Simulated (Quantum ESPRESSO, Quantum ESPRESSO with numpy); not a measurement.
# Band extrema and thermoelectric coefficients of GaN (3C polytype, cell built by hand)

How do electrons and holes move in GaN (3C polytype, cell built by hand)? Find the band edges, their curvature and the transport coefficients against doping.

Main program and level: Quantum ESPRESSO 7.5; DFT PBEsol, scalar-relativistic, plane waves, GBRV ultrasoft pseudopotentials.

This is a report of a sequence of runs, with most program output left out.

## Step 1: Set-up

It takes space group F-43m (No. 216, cubic). The conventional cell has a = 4.510 Å, b = 4.510 Å, c = 4.510 Å, α = 90.00°, β = 90.00°, γ = 90.00°. Nearest to Ga lie 4 N at 1.95 Å. N has 4 Ga at 1.95 Å nearest. Farther neighbours and most contacts between anions are not listed.

## Step 2: A first look on a coarse mesh

A coarse mesh with broad smearing shows cheaply whether there is a gap and how far the cell is from rest. The later settings follow from it.

probe.in reads:

```
&control
   calculation = 'scf'
   prefix = 'x'
   outdir = './tmp'
   pseudo_dir = './pseudo'
   tprnfor = .true.
   tstress = .true.
   verbosity = 'high'
/
&system
   ibrav = 0
   nat = 2
   ntyp = 2
   ecutwfc = 45.0
   ecutrho = 270.0
   occupations = 'smearing'
   smearing = 'gaussian'
   degauss = 0.01
/
&electrons
   conv_thr = 1.0d-07
   mixing_beta = 0.7
   electron_maxstep = 100
/
ATOMIC_SPECIES
 Ga     69.7230  Ga.upf
 N      14.0070  N.upf
CELL_PARAMETERS angstrom
     0.000000000    2.254964000    2.254964000
     2.254964000    0.000000000    2.254964000
     2.254964000    2.254964000    0.000000000
ATOMIC_POSITIONS crystal
 Ga     0.000000000   0.000000000   0.000000000
 N      0.750000000   0.750000000   0.750000000
K_POINTS automatic
 8 8 8 0 0 0
```

Started as:

```console
> OMP_NUM_THREADS=1 mpirun -n 4 pw.x -nk 4 -in probe.in > probe.out
```

It took 2.2 s on 4 MPI ranks of Arm Neoverse V2, shared host; peak memory 0.08 GiB; 8.5 s of CPU time.

Numbers from this step:

```
free energy                  : -5920.7748 eV
energy per atom              : -2960.3874 eV
volume per atom              : 11.47 Å³
pressure                     : -2.005 GPa
gap on the ground-state mesh : 1.672 eV
```

The cell starts stretched (-2.0 GPa), and the mesh shows a gap of 1.67 eV.

## Step 3: Relaxation

Gaps and masses hang on the geometry, which is therefore relaxed at this level first.

relax.in reads:

```
&control
   calculation = 'vc-relax'
   prefix = 'x'
   outdir = './tmp'
   pseudo_dir = './pseudo'
   tprnfor = .true.
   tstress = .true.
   forc_conv_thr = 2.0d-05
   etot_conv_thr = 1.0d-07
   nstep = 40
/
&system
   ibrav = 0
   nat = 2
   ntyp = 2
   ecutwfc = 45.0
   ecutrho = 270.0
   occupations = 'fixed'
   nbnd = 14
/
&electrons
   conv_thr = 1.0d-11
   mixing_beta = 0.7
   electron_maxstep = 100
/
&ions
/
&cell
   press_conv_thr = 0.1
/
ATOMIC_SPECIES
 Ga     69.7230  Ga.upf
 N      14.0070  N.upf
CELL_PARAMETERS angstrom
     0.000000000    2.254964000    2.254964000
     2.254964000    0.000000000    2.254964000
     2.254964000    2.254964000    0.000000000
ATOMIC_POSITIONS crystal
 Ga     0.000000000   0.000000000   0.000000000
 N      0.750000000   0.750000000   0.750000000
K_POINTS automatic
 10 10 10 0 0 0
```

Started as:

```console
> OMP_NUM_THREADS=1 mpirun -n 4 pw.x -nk 4 -in relax.in > relax.out
```

Elapsed: 8.9 s, on 4 MPI ranks; peak memory 0.08 GiB; 35 s of CPU time.

The steps of the relaxation:

| step | energy less that of the first step (eV) | largest force (eV/Å) | volume (Å³) |
| --- | --- | --- | --- |
| 1 | 0.0000 | 0.0000 | 22.93 |
| 2 | -0.0012 | 0.0000 | 22.73 |
| 3 | -0.0012 | 0.0000 | 22.72 |
| 4 | -0.0012 | 0.0000 | 22.72 |
| 5 | 0.0000 | 0.0000 | 22.72 |

| conventional cell, symmetrised | before | after | change |
| --- | --- | --- | --- |
| a (Å) | 4.510 | 4.496 | -0.3 % |
| b (Å) | 4.510 | 4.496 | -0.3 % |
| c (Å) | 4.510 | 4.496 | -0.3 % |
| volume (Å³/atom) | 11.47 | 11.36 | -0.9 % |

The relaxed structure:

```xyz
2
Lattice="0.0000 2.2480 2.2480 2.2480 0.0000 2.2480 2.2480 2.2480 0.0000" Properties=species:S:1:pos:R:3 pbc="T T T"
Ga    0.0000    0.0000    0.0000
N     3.3720    3.3720    3.3720
```

This step gave:

| Quantity | Value |
| --- | --- |
| free energy | -5920.7753 eV |
| energy per atom | -2960.3876 eV |
| volume per atom | 11.36 Å³ |
| pressure | -0.02300 GPa |
| gap on the ground-state mesh | 1.732 eV |

The cell shrank by 0.9 % in volume.

## Step 4: Ground state

The self-consistent density of the unstrained cell, on which its band runs build.

scf.in reads:

```
&control
   calculation = 'scf'
   prefix = 'x'
   outdir = './tmp'
   pseudo_dir = './pseudo'
   tprnfor = .true.
   tstress = .true.
/
&system
   ibrav = 0
   nat = 2
   ntyp = 2
   ecutwfc = 45.0
   ecutrho = 270.0
   occupations = 'fixed'
   nbnd = 14
/
&electrons
   conv_thr = 1.0d-12
   mixing_beta = 0.7
   electron_maxstep = 100
/
ATOMIC_SPECIES
 Ga     69.7230  Ga.upf
 N      14.0070  N.upf
CELL_PARAMETERS angstrom
     0.000000000    2.247966656    2.247966656
     2.247966656    0.000000000    2.247966656
     2.247966656    2.247966656    0.000000000
ATOMIC_POSITIONS crystal
 Ga     0.000000000   0.000000000   0.000000000
 N      0.750000000   0.750000000   0.750000000
K_POINTS automatic
 10 10 10 0 0 0
```

Started as:

```console
> OMP_NUM_THREADS=1 mpirun -n 4 pw.x -nk 4 -in scf.in > scf.out
```

Run time: 3.1 s. Hardware: 4 MPI ranks; peak memory 0.08 GiB.

At this level the gap is 1.73 eV on the k-mesh of the self-consistent run, which can miss the band edges.

## Step 5: Band mesh and path

Transport needs the bands over the whole zone. They are solved at fixed density on 18×18×18 points, with empty bands.

nscf.in reads:

```
&control
  verbosity = 'high'
   calculation = 'nscf'
   prefix = 'x'
   outdir = './tmp'
   pseudo_dir = './pseudo'
/
&system
  nbnd = 20
   ibrav = 0
   nat = 2
   ntyp = 2
   ecutwfc = 45.0
   ecutrho = 270.0
   occupations = 'fixed'
/
&electrons
  diago_full_acc = .true.
  diago_thr_init = 1.0d-9
   conv_thr = 1.0d-12
   mixing_beta = 0.7
   electron_maxstep = 100
/
ATOMIC_SPECIES
 Ga     69.7230  Ga.upf
 N      14.0070  N.upf
CELL_PARAMETERS angstrom
     0.000000000    2.247966656    2.247966656
     2.247966656    0.000000000    2.247966656
     2.247966656    2.247966656    0.000000000
ATOMIC_POSITIONS crystal
 Ga     0.000000000   0.000000000   0.000000000
 N      0.750000000   0.750000000   0.750000000
K_POINTS automatic
 18 18 18 0 0 0
```

Started as:

```console
> OMP_NUM_THREADS=1 mpirun -n 4 pw.x -nk 4 -in nscf.in > nscf.out
```

Elapsed: 6.3 s, on 4 MPI ranks; peak memory 0.08 GiB; 25 s of CPU time.

This step gave:

```yaml
gap_on_the_band_mesh: 1.732 eV
```

## Step 6: Bands along a path

The levels are followed along a path through the zone.

A path through the symmetry points, for the eye.

bands.in, as its differences from nscf.in of step 5:

```diff
@@ -2,3 +2,3 @@
   verbosity = 'high'
-   calculation = 'nscf'
+   calculation = 'bands'
    prefix = 'x'
@@ -33,3 +33,12 @@
  N      0.750000000   0.750000000   0.750000000
-K_POINTS automatic
- 18 18 18 0 0 0
+K_POINTS crystal
+ 50
+   0.000000000  0.000000000  0.000000000 1
+  -0.062500000 -0.062500000  0.000000000 1
+  -0.125000000 -0.125000000  0.000000000 1
+  -0.187500000 -0.187500000  0.000000000 1
+  -0.250000000 -0.250000000  0.000000000 1
+  -0.312500000 -0.312500000  0.000000000 1
+  -0.375000000 -0.375000000  0.000000000 1
+  -0.437500000 -0.437500000  0.000000000 1
+      [... 42 more points cut here ...]
```

Started as:

```console
> OMP_NUM_THREADS=1 mpirun -n 4 pw.x -nk 4 -in bands.in > bands.out
```

Elapsed: 2.2 s, on 4 MPI ranks; peak memory 0.08 GiB; 8.5 s of CPU time.

The electronic bands at the labelled points (eV, zero at the Fermi or highest occupied level of the dense run; v1 is the highest filled band, c1 the lowest empty one):

| point | v3 | v2 | v1 | c1 | c2 |
| --- | --- | --- | --- | --- | --- |
| Γ | 0.00 | 0.00 | 0.00 | 1.73 | 10.26 |
| halfway | -3.44 | -1.52 | -1.52 | 4.53 | 7.35 |
| X | -6.22 | -2.76 | -2.76 | 3.23 | 6.59 |
| halfway | -6.12 | -3.42 | -2.62 | 3.83 | 7.06 |
| U | -5.96 | -4.35 | -2.22 | 4.89 | 7.86 |
| jump to K | -5.96 | -4.35 | -2.22 | 4.89 | 7.86 |
| halfway | -4.23 | -2.17 | -0.55 | 5.22 | 8.44 |
| Γ | 0.00 | 0.00 | 0.00 | 1.73 | 10.26 |
| halfway | -3.90 | -0.53 | -0.53 | 4.05 | 8.72 |
| L | -7.16 | -0.99 | -0.99 | 4.61 | 8.66 |
| halfway | -6.53 | -3.06 | -1.81 | 6.62 | 6.92 |
| W | -5.78 | -3.78 | -3.73 | 6.13 | 8.42 |
| halfway | -6.03 | -3.29 | -3.25 | 4.47 | 7.44 |
| X | -6.22 | -2.76 | -2.76 | 3.23 | 6.59 |

On this path the gap is direct, 1.73 eV, with the valence top at Γ and the conduction bottom at Γ.

## Step 7: Effective masses

The curvature is taken from levels at small steps around each extremum, in 13 directions and at two step lengths.

bands.in, as its differences from that of step 6:

```diff
@@ -34,11 +34,11 @@
 K_POINTS crystal
- 50
+ 106
    0.000000000  0.000000000  0.000000000 1
-  -0.062500000 -0.062500000  0.000000000 1
-  -0.125000000 -0.125000000  0.000000000 1
-  -0.187500000 -0.187500000  0.000000000 1
-  -0.250000000 -0.250000000  0.000000000 1
-  -0.312500000 -0.312500000  0.000000000 1
-  -0.375000000 -0.375000000  0.000000000 1
-  -0.437500000 -0.437500000  0.000000000 1
-      [... 42 more points cut here ...]
+   0.000000000  0.002862200  0.002862200 1
+   0.002862200  0.000000000  0.002862200 1
+   0.002862200  0.002862200  0.000000000 1
+   0.002023881  0.002023881  0.004047762 1
+  -0.002023881  0.002023881  0.000000000 1
+   0.002023881  0.004047762  0.002023881 1
+  -0.002023881  0.000000000  0.002023881 1
+      [... 98 more points cut here ...]
```

The job ended after 3.1 s (4 MPI ranks; peak memory 0.08 GiB).

This step gave:

* gap: 1.732 eV
* least direct gap at the extrema: 1.732 eV

Principal masses from central differences at 0.008 and 0.03 1/Å; none where several bands meet, where no mass tensor could be fitted or where the gap at the point is too small for a parabola; 0.04 and 0.08 1/Å away from Γ, extrapolated to zero step, since the plane-wave count jumps with k. Band extrema:

| band | point | k1 | k2 | k3 | valleys in the zone | degeneracy | E - E_VBM (eV) | direct gap there (eV) | m1 (m_e) | m2 (m_e) | m3 (m_e) | DOS mass of one valley (m_e) | conductivity mass (m_e) | non-parabolicity (1/eV) |
| --- | --- | --- | --- | --- | --- | --- | --- | --- | --- | --- | --- | --- | --- | --- |
| conduction | Γ | 0 | 0 | 0 | 1 | 1 | 1.732 | 1.732 | 0.157 | 0.157 | 0.157 | 0.157 | 0.157 | - |
| valence | Γ | 0 | 0 | 0 | 1 | 3 | 0 | 1.732 | - | - | - | - | - | - |

Cartesian directions of the cell. Directional masses, by row:

| band | point | branch from the edge | offset from the edge (eV) | m along 100 (m_e) | m along 010 (m_e) | m along 001 (m_e) | m along 110 (m_e) | m along 101 (m_e) | m along 011 (m_e) | m along 111 (m_e) |
| --- | --- | --- | --- | --- | --- | --- | --- | --- | --- | --- |
| conduction | Γ | 1 | 0 | 0.157 | 0.157 | 0.157 | 0.157 | 0.157 | 0.157 | 0.157 |
| valence | Γ | 1 | 0 | 0.863 | 0.863 | 0.863 | 5.18 | 5.18 | 5.18 | 1.94 |
| valence | Γ | 2 | 0 | 0.863 | 0.863 | 0.863 | 0.863 | 0.863 | 0.863 | 1.94 |
| valence | Γ | 3 | 0 | 0.161 | 0.161 | 0.161 | 0.139 | 0.139 | 0.139 | 0.133 |

The band alignment (eV, zero at the valence-band maximum):

|  | energy (eV) |
| --- | --- |
| conduction Γ | 1.73 |
| valence Γ | 0.00 |
| valence Γ | 0.00 |
| valence Γ | 0.00 |

The refined gap is 1.732 eV, within a few meV of the value on the ground-state mesh. The valence top is threefold here, which spin–orbit coupling would split.

## Step 8: Transport from the interpolated bands

Boltzmann transport with one relaxation time: doping only moves the chemical potential, and τ drops out of the Seebeck and Hall coefficients.

This step: DFT PBEsol, scalar-relativistic, plane waves, GBRV ultrasoft pseudopotentials (Quantum ESPRESSO with numpy post-processing).

This step gave:

```yaml
hole_density_of_states_mass_at_300_k: 2.7 m_e, all valleys
electron_density_of_states_mass_at_300_k: 0.166 m_e, all valleys; rough where light
gap_used: 1.732 eV
```

Rigid bands, constant relaxation time; rows that the mesh does not resolve are left out; x, y and z agree. Transport, by row:

| T (K) | doping (cm^-3, + holes) | mu - E_VBM (eV) | S x (uV/K) | sigma/tau x (1/(Ω m s)) | kappa_e/tau x (W/(m K s)) | S² sigma/tau x (W/(m K² s)) | R_H, B along z (cm³/C) | Lorenz number (1e-8 V²/K²) | conductivity mass (m_e) | minority/majority carriers | mean S with tau ~ 1/DOS (uV/K) |
| --- | --- | --- | --- | --- | --- | --- | --- | --- | --- | --- | --- |
| 300 | -1.00e21 | 2.961 | -10.7 | 6.26e19 | 4.59e14 | 7.17e9 | -0.00615 | 2.44 | 0.45 | 2.00e-51 | 0.3 |
| 300 | -3.00e20 | 2.434 | -14.5 | 2.69e19 | 1.95e14 | 5.65e9 | -0.0206 | 2.41 | 0.314 | 4.80e-42 | -7.1 |
| 300 | -1.00e20 | 2.127 | -27.6 | 1.17e19 | 8.53e13 | 8.91e9 | -0.0626 | 2.43 | 0.241 | 2.10e-36 | -5.6 |
| 300 | 1.00e17 | 0.1813 | 842.5 | 3.02e15 | 1.65e10 | 2.14e9 | 70.1 | 1.82 | 0.935 | 1.50e-25 | 787.1 |
| 300 | 1.00e18 | 0.1217 | 644.1 | 3.02e16 | 1.65e11 | 1.25e10 | 7.01 | 1.82 | 0.934 | 1.50e-27 | 588.8 |
| 300 | 3.00e18 | 0.0931 | 549.6 | 9.05e16 | 4.95e11 | 2.73e10 | 2.33 | 1.82 | 0.934 | 1.70e-28 | 494.5 |
| 300 | 1.00e19 | 0.0615 | 446.2 | 3.02e17 | 1.65e12 | 6.02e10 | 0.698 | 1.82 | 0.932 | 1.50e-29 | 392 |
| 300 | 3.00e19 | 0.0317 | 352.5 | 9.11e17 | 4.97e12 | 1.13e11 | 0.23 | 1.82 | 0.928 | 1.60e-30 | 300.9 |
| 300 | 1.00e20 | -0.0042 | 251.7 | 3.08e18 | 1.68e13 | 1.95e11 | 0.0671 | 1.82 | 0.915 | 1.20e-31 | 207.9 |
| 300 | 3.00e20 | -0.0455 | 163.4 | 9.43e18 | 5.27e13 | 2.52e11 | 0.0212 | 1.86 | 0.896 | 7.90e-33 | 133.1 |
| 300 | 1.00e21 | -0.1198 | 80.6 | 3.12e19 | 2.01e14 | 2.03e11 | 0.00598 | 2.15 | 0.902 | 1.30e-34 | 58.3 |
| 600 | -3.00e20 | 2.428 | -31 | 2.67e19 | 3.86e14 | 2.56e10 | -0.0208 | 2.41 | 0.317 | 4.60e-21 | -10.1 |
| 600 | -1.00e20 | 2.118 | -52.9 | 1.15e19 | 1.60e14 | 3.23e10 | -0.0627 | 2.32 | 0.244 | 5.50e-18 | -18.1 |
| 600 | -3.00e19 | 1.912 | -101.5 | 4.11e18 | 5.24e13 | 4.24e10 | -0.21 | 2.12 | 0.206 | 1.00e-15 | -43.3 |
| 600 | -3.00e18 | 1.715 | -263.2 | 4.56e17 | 5.08e12 | 3.16e10 | -2.09 | 1.86 | 0.186 | 4.50e-13 | -209.9 |
| 600 | -1.00e18 | 1.651 | -354.6 | 1.53e17 | 1.68e12 | 1.93e10 | -6.28 | 1.83 | 0.184 | 4.60e-12 | -301.3 |
| 600 | -1.00e17 | 1.529 | -551.5 | 1.54e16 | 1.67e11 | 4.67e9 | -62.8 | 1.81 | 0.183 | 4.90e-10 | -498.2 |
| 600 | 1.00e17 | 0.4209 | 922 | 3.08e15 | 3.21e10 | 2.62e9 | 62.4 | 1.74 | 0.916 | 4.90e-10 | 880.3 |
| 600 | 1.00e18 | 0.3018 | 723.6 | 3.08e16 | 3.21e11 | 1.61e10 | 6.24 | 1.74 | 0.916 | 4.90e-12 | 681.9 |
| 600 | 3.00e18 | 0.2449 | 628.9 | 9.23e16 | 9.62e11 | 3.65e10 | 2.08 | 1.74 | 0.915 | 5.50e-13 | 587.3 |
| 600 | 1.00e19 | 0.1823 | 525.3 | 3.08e17 | 3.21e12 | 8.49e10 | 0.623 | 1.74 | 0.915 | 4.90e-14 | 483.8 |
| 600 | 3.00e19 | 0.1245 | 430.9 | 9.24e17 | 9.66e12 | 1.72e11 | 0.207 | 1.74 | 0.915 | 5.30e-15 | 389.8 |
| 600 | 1.00e20 | 0.0588 | 328 | 3.08e18 | 3.26e13 | 3.32e11 | 0.0618 | 1.76 | 0.914 | 4.50e-16 | 288.4 |
| 600 | 3.00e20 | -0.0076 | 235.9 | 9.25e18 | 1.01e14 | 5.15e11 | 0.0202 | 1.81 | 0.914 | 4.20e-17 | 199.2 |
| 600 | 1.00e21 | -0.1029 | 142.7 | 3.04e19 | 3.61e14 | 6.19e11 | 0.00585 | 1.98 | 0.926 | 2.00e-18 | 109.9 |
| 900 | -3.00e20 | 2.418 | -46.4 | 2.64e19 | 5.61e14 | 5.68e10 | -0.0209 | 2.36 | 0.32 | 6.20e-14 | -12.5 |
| 900 | -1.00e20 | 2.104 | -78.6 | 1.12e19 | 2.24e14 | 6.95e10 | -0.0632 | 2.22 | 0.251 | 1.10e-11 | -29.9 |
| 900 | -3.00e19 | 1.888 | -141.6 | 3.93e18 | 7.12e13 | 7.88e10 | -0.211 | 2.01 | 0.215 | 5.80e-10 | -77.4 |
| 900 | -1.00e19 | 1.758 | -219.8 | 1.39e18 | 2.37e13 | 6.72e10 | -0.633 | 1.89 | 0.203 | 9.30e-9 | -155.2 |
| 900 | -3.00e18 | 1.647 | -317.1 | 4.27e17 | 7.05e12 | 4.29e10 | -2.11 | 1.83 | 0.198 | 1.30e-7 | -253.3 |
| 900 | -1.00e18 | 1.557 | -409.8 | 1.43e17 | 2.34e12 | 2.41e10 | -6.33 | 1.82 | 0.197 | 1.20e-6 | -346.3 |
| 900 | -1.00e17 | 1.376 | -607.2 | 1.44e16 | 2.36e11 | 5.30e9 | -63.2 | 1.82 | 0.196 | 1.30e-4 | -543.9 |
| 900 | 1.00e17 | 0.6805 | 969.6 | 3.03e15 | 5.75e10 | 2.85e9 | 59 | 2.11 | 0.931 | 1.30e-4 | 826.2 |
| 900 | 1.00e18 | 0.5019 | 772.7 | 3.02e16 | 4.84e11 | 1.81e10 | 5.92 | 1.78 | 0.932 | 1.30e-6 | 729.4 |
| 900 | 3.00e18 | 0.4166 | 678 | 9.08e16 | 1.45e12 | 4.17e10 | 1.97 | 1.78 | 0.932 | 1.40e-7 | 635.7 |
| 900 | 1.00e19 | 0.323 | 574.3 | 3.02e17 | 4.84e12 | 9.98e10 | 0.592 | 1.78 | 0.932 | 1.30e-8 | 532.2 |
| 900 | 3.00e19 | 0.237 | 479.8 | 9.07e17 | 1.45e13 | 2.09e11 | 0.197 | 1.78 | 0.932 | 1.40e-9 | 437.8 |
| 900 | 1.00e20 | 0.1408 | 376.7 | 3.02e18 | 4.87e13 | 4.29e11 | 0.0589 | 1.79 | 0.933 | 1.20e-10 | 335.1 |
| 900 | 3.00e20 | 0.0476 | 283.9 | 9.04e18 | 1.48e14 | 7.29e11 | 0.0195 | 1.82 | 0.935 | 1.20e-11 | 243.3 |
| 900 | 1.00e21 | -0.0733 | 187.1 | 2.98e19 | 5.16e14 | 1.04e12 | 0.00568 | 1.93 | 0.946 | 7.70e-13 | 148.7 |

Mean of the diagonal. Seebeck coefficient against p-type doping:

| p-type doping (cm^-3) | 300 K (μV/K) | 600 K (μV/K) | 900 K (μV/K) |
| --- | --- | --- | --- |
| 1.0e17 | 842 | 922 | 970 |
| 1.0e18 | 644 | 724 | 773 |
| 3.0e18 | 550 | 629 | 678 |
| 1.0e19 | 446 | 525 | 574 |
| 3.0e19 | 352 | 431 | 480 |
| 1.0e20 | 252 | 328 | 377 |
| 3.0e20 | 163 | 236 | 284 |
| 1.0e21 | 80.6 | 143 | 187 |

Table of density of states by energy, zero at the valence-band maximum; read off at these points:

energy (eV), density of states (states/eV/cell) and a bar:
```
    -1.40       1.41 #############################
    -1.20       1.36 ############################
    -1.04       1.45 ##############################
    -1.00       1.39 #############################
    -0.80       0.86 ##################
    -0.60       0.67 ##############
    -0.40       0.53 ###########
    -0.20       0.33 #######
     0.00       0.02 
     0.20       0.00 
     0.40       0.00 
     0.60       0.00 
     0.80       0.00 
     1.00       0.00 
     1.20       0.00 
     1.40       0.00 
     1.60       0.00 
     1.80       0.00 
     2.00       0.01 
     2.20       0.01 
     2.40       0.03 #
     2.60       0.03 #
     2.80       0.04 #
     3.00       0.04 #
     3.20       0.06 #
```

Settings: bands on 18×18×18 points, 1247 star functions (5 a point), sums on 108×108×108; no shift of the gap.

The thermal density-of-states mass of electrons, 0.17 mₑ, agrees with 0.16 mₑ from the curvature and the valley count.

## Step 9: What came out

```json
{"gap": "1.732 eV, direct", "valence-band maximum": "Γ", "conduction-band minimum": "Γ", "electron masses (mₑ)": "0.157, 0.157, 0.157", "hole masses along [100], from the top branch down (mₑ)": "0.863, 0.863, 0.161", "hole masses along [111], from the top branch down (mₑ)": "1.94, 1.94, 0.133", "Seebeck coefficient at 300 K, p-type 1e19 cm⁻³ (x, y, z)": "446, 446, 446 µV/K"}
```

**Reading.** GaN (3C polytype, cell built by hand) has a direct gap of 1.73 eV at this level, from Γ to Γ, with conductivity masses of 0.16 mₑ (from the curvature) for electrons and 0.93 mₑ (thermal average) for holes. The conduction valley is nearly isotropic. The valence top is 3-fold degenerate, so holes have several branches whose masses depend on direction. Spin–orbit coupling, left out here, would split a branch off, which lowers the hole density of states and the p-type Seebeck coefficient. At 1e20 cm⁻³ and 300 K the power factor over τ is larger for holes, by a factor of 22; equal relaxation times are assumed, which favours heavy bands. In a two-band k·p picture mₑ/m* = 1 + E_P/E_g, which gives a Kane energy of 9 eV: the mass scales with the gap, so a level that opens the gap makes the electrons heavier. Between 1e17 and 1e18 cm⁻³ the Seebeck coefficient of holes falls by 198 µV/K, the (k/e) ln 10 = 198 µV/K a decade of a non-degenerate gas. Semilocal functionals usually give gaps that are too small, and light masses that are too light along with them. Spin–orbit coupling is left out, which can shift and split bands of the heavier elements. The cell was built by hand with ideal stacking and relaxed free-standing, without a substrate.

[Launcher and loader lines and one remark on files are left out of these logs.]

[Logs are printed without paths, hosts, clocks, repeated set-up lines and the standing remarks that a program may print on its own settings, such as how far it seeks lower states.]

[Hosts, paths, dates, database ids (printed as entryN), source tags and the programs' standing remarks are cut or masked in the printed files.]
